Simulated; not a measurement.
# Simulated STM of Nb(110)-(2x1)-Gd surface alloy, part 4 of 4

Aim: Tersoff-Hamann images and vacuum spectra of Nb(110)-(2x1)-Gd surface alloy.

Plane-wave DFT, PBE-D3(BJ), built-in PAW (the session's first sound run).

So far, work function, upper face (eV): step 2 (relaxing the slab, PBE D3(BJ)) 3.34; step 3 (band densities for the images, PBE D3(BJ)) 3.32; step 4 (another functional: hamiltonian.xc = "rpbe") 3.19; step 5 (another functional: hamiltonian.xc = "lda") 3.56.

## Step 6: The same run with other settings

This step: plane-wave DFT, PBE-D3(BJ), built-in PAW; Tersoff-Hamann images.

A run with a changed input: it repeats the earlier run that gave the images with kpoints.mp_grid.grid from [12, 22, 1] to [3, 6, 1]; its output block differs too.

The input, input.yaml:

```yaml
crystal:
  lattice:
    - [5.715767665, 0.0, 0.0]
    - [0.9526279442, 2.6944387171, 0.0]
    - [0.0, 0.0, 24.8123571337]
  atoms:
    - { symbol: Nb, position: [0.0, 0.0, 0.342571242] }
    - { symbol: Nb, position: [0.5, 0.0, 0.342571242] }
    - { symbol: Nb, position: [0.25, 0.5, 0.4366152043] }
    - { symbol: Nb, position: [0.75, 0.5, 0.4366152043] }
    - { symbol: Nb, position: [0.0021325773, -0.0041770282, 0.5292361613] }
    - { symbol: Nb, position: [0.4978674227, 0.0041770282, 0.5292361613] }
    - { symbol: Nb, position: [0.25, 0.5, 0.6147064323] }
    - { symbol: Gd, position: [0.75, 0.5, 0.6417243986], spin: 7.0 }
magnetization:
  spin_polarized: true
kpoints:
  mp_grid: { grid: [3, 6, 1] }
hamiltonian:
  xc: pbe
  dispersion: d3bj
scf:
  occupations: { method: fermi_dirac, width: 0.05 }
  convergence: { dr2_threshold: 1.0e-09 }
  n_extra_bands: 18
efield:
  axis: 3
  dipole_correction: true
  ramp_position: 0.97
  ramp_width: 0.06
output:
  band_densities: [{ e_range: [-0.4, 0] }, { e_range: [0, 0.4] }]
  write_potential: true
  write_density: true
  volumetric_format: npy
```

Launch:

```bash
> dft run input.yaml --threads 4 --pin off --max-ram 6144MiB --backend cpu --events-out ev --progress --plain --runs-dir out
```

Numbers of over 12 decimals in the logs are rounded to 6 here.

The log of the run:

```text
[...]
Crystal: 8 atoms, lattice volume = 382.130 Å³
Basis set: ecut = 420 eV, 7463 PW (Γ)
Bands: 73, of which v1, the nominal top of the filled ones, is band 55 counted from 1 (54 counted from 0)
Symmetry: 2 space group operations
k-points: 10 of 18
[...]
Starting moments: Σ|m| = 7 μB on 1 of 8 sites
[...]
SCF iter   1: F=—  HF=-41205.791966 eV  |F-HF|=—  |Δ(HF+E_count)|=         —  Δρ=2.80e-2 (↑2.71e-2 ↓2.80e-2)  dr2=1.12e2  dr2_m=7.14e-2  M=7.138 μB ∫|m|=7.247 μB  β_m=1.00  ethr=3.10e-3  p=0.000 e·Å  D=5.01e-8 V/Å  ΔV_dip=-0.00 eV  dr2_dipole=2.01e1  V_vac-E_F(+/−)=7.03/7.03 eV  ⟨swp⟩=9.9  Hψ=7237  notcnv=0  defer=10
[...]
SCF iter  16: F=-41198.659945 eV  HF=-41198.659945 eV  |F-HF|=3.64e-11  |Δ(HF+E_count)|=   1.17e-9  Δρ=1.08e-7 (↑1.08e-7 ↓9.77e-8)  dr2=8.18e-11  dr2_m=3.02e-11  M=7.571 μB ∫|m|=7.750 μB  ethr=1.00e-12  p=0.098 e·Å  D=4.62e-2 V/Å  ΔV_dip=-1.15 eV  dr2_dipole=9.60e-12  V_vac-E_F(+/−)=3.40/4.55 eV  ⟨swp⟩=17.0  Hψ=7028  notcnv=0
SCF 1 converged in 16 iterations: F = -41198.659945 eV  dr2 = 8.18e-11
[...]
SCF converged after 16 iterations
Magnetization: 7.5705 μB (58.2853 up, 50.7147 down)
Absolute magnetization: 7.7566 μB (∫|ρ↑−ρ↓|, with the PAW one-centre terms)
[...]
Per-site moments (μB) at R_I (Å): [(0.00170317, 1.178877), (0.00170317, 1.178877), (0.00758562, 1.163674), (0.000135782, 1.170376), (0.014406, 1.104867), (0.014406, 1.104867), (-0.027409, 1.104867), (7.120675, 1.178877)]
Free energy (F): -41198.659945 eV
[...]
Internal energy: -41198.584939 eV  (E = F + TS)
E sigma→0 (E₀):  -41198.622442 eV
Entropy (-TS):   -0.075006 eV (-9.376 meV/atom)
Fermi energy:    4.702358 eV
Dipole field:    D = 0.046175 V/Å  (p = 0.097511 e·Å, saw-weighted, corrected)
Work function:   Φ+ = 3.4043 eV   Φ− = 4.5500 eV
[...]
--- Band table (eV; the first three rows and the last of 20) ---
  k-point 0 ↑: bands = [... 51 lower, 3.6080, 3.6102, 4.1097, 4.2533, 4.4130, 4.7325, 4.9496, 5.0427, ... 14 higher]
  k-point 1 ↑: bands = [... 51 lower, 3.7218, 3.9735, 4.0507, 4.1592, 4.2214, 4.3341, 4.4491, 4.5475, ... 14 higher]
  k-point 2 ↑: bands = [... 51 lower, 3.3631, 3.6327, 3.8341, 3.9167, 4.3512, 4.4689, 4.6111, 5.0160, ... 14 higher]
  k-point 9 ↓: bands = [... 51 lower, 4.4588, 4.5362, 4.7784, 4.9986, 5.3350, 5.4676, 5.5095, 5.5873, ... 14 higher]
--- Band densities, each state counted as filled ---
  window                                       electrons  max residual (eV)  cut levels
  e_range: [-0.4, 0]                 2.277778 + 2.111111             3.2e-6           0
  e_range: [0, 0.4]                  2.000000 + 2.277778             1.0e-5           0
```

Run time: 18 s. Hardware: 4 threads of Intel Xeon Platinum 8488C (Sapphire Rapids), shared host; peak memory 1.3 GiB; 68 s of CPU time.

```tsv
quantity	this run	earlier run	difference
work function, upper face (eV)	3.404	3.324	0.080
work function, lower face (eV)	4.550	4.551	-0.0012
dipole along the normal (e·Å)	0.09751	0.1045	-0.0069
total moment (μB)	7.571	7.440	0.13
decay constant at -0.4 V (Å⁻¹)	0.9457	0.9504	-0.0046
corrugation at -0.4 V, setpoint from 3.5 Å (Å)	0.07333	0.1070	-0.034
corrugation at -0.4 V, setpoint from 3.5 Å, polarised tip (Å)	0.1002	0.07804	0.022
decay constant at +0.4 V (Å⁻¹)	0.8860	0.8743	0.012
corrugation at +0.4 V, setpoint from 3.5 Å (Å)	0.1822	0.1194	0.063
```

What moves beyond 0.01 in its unit (for the dipole 0.5 % and 5e-5 e·Å, for corrugations under 0.1 Å a tenth of their size): dipole along the normal (-0.00695 e·Å), work function, upper face (+0.0804 eV), total moment (+0.131 μB), corrugation at +0.4 V, setpoint from 3.5 Å (+0.0627 Å) and corrugation at -0.4 V, setpoint from 3.5 Å (-0.0336 Å), among others.

The change shows in the results, which are not taken further.

## Step 7: Results

| Property | Result |
| --- | --- |
| work function | 3.32 eV |
| filled states, sample bias -0.05 V, setpoint the mean density at 3.5 Å | corrugation 0.079 Å, highest 1.4 Å off the nearest upper atom (Nb) |
| filled states, sample bias -0.4 V, setpoint the mean density at 3.5 Å | corrugation 0.11 Å, highest 1.0 Å off the nearest upper atom (Nb) |
| filled states, sample bias -1.2 V, setpoint the mean density at 3.5 Å | corrugation 0.12 Å, highest 1.1 Å off the nearest upper atom (Nb) |
| empty states, sample bias +0.05 V, setpoint the mean density at 3.5 Å | corrugation 0.20 Å, highest 1.4 Å off the nearest upper atom (Nb) |
| empty states, sample bias +0.4 V, setpoint the mean density at 3.5 Å | corrugation 0.12 Å, highest 1.4 Å off the nearest upper atom (Gd) |
| empty states, sample bias +1.2 V, setpoint the mean density at 3.5 Å | corrugation 0.45 Å, highest 1.4 Å off the nearest upper atom (Gd) |

**Reading.** The bright spots lie over a site between the upper atoms or, by bias and height, over a point to the side of Nb in the filled states and over a site between the upper atoms in the empty states, with corrugations from 0.079 to 0.45 Å. Between 3 and 5 Å the density falls as exp(−2κz) with κ from 0.81 to 0.98 Å⁻¹, so the current drops by a factor of 5.1 to 7.1 per ångström. A spin-polarised tip changes the corrugation; over all biases run the largest change is from 0.12 to 0.20 Å. Windows of 0.1 eV or less hold few states of the mesh, so their images are sensitive to sampling. The Tersoff-Hamann model takes an s-wave tip and leaves out forces between tip and sample. The in-plane cell was held at the value typed in, not relaxed. The magnetic order is the one reached from the typed start; other orders were not compared. Spin-orbit coupling is left out, which matters for the bands of elements this heavy.

[Logs are printed without paths, hosts, clocks, repeated set-up lines and the standing remarks that a program may print on its own settings, such as how far it seeks lower states.]

[Hosts, paths, dates, database ids (printed as entryN), source tags and the programs' standing remarks are cut or masked in the printed files.]
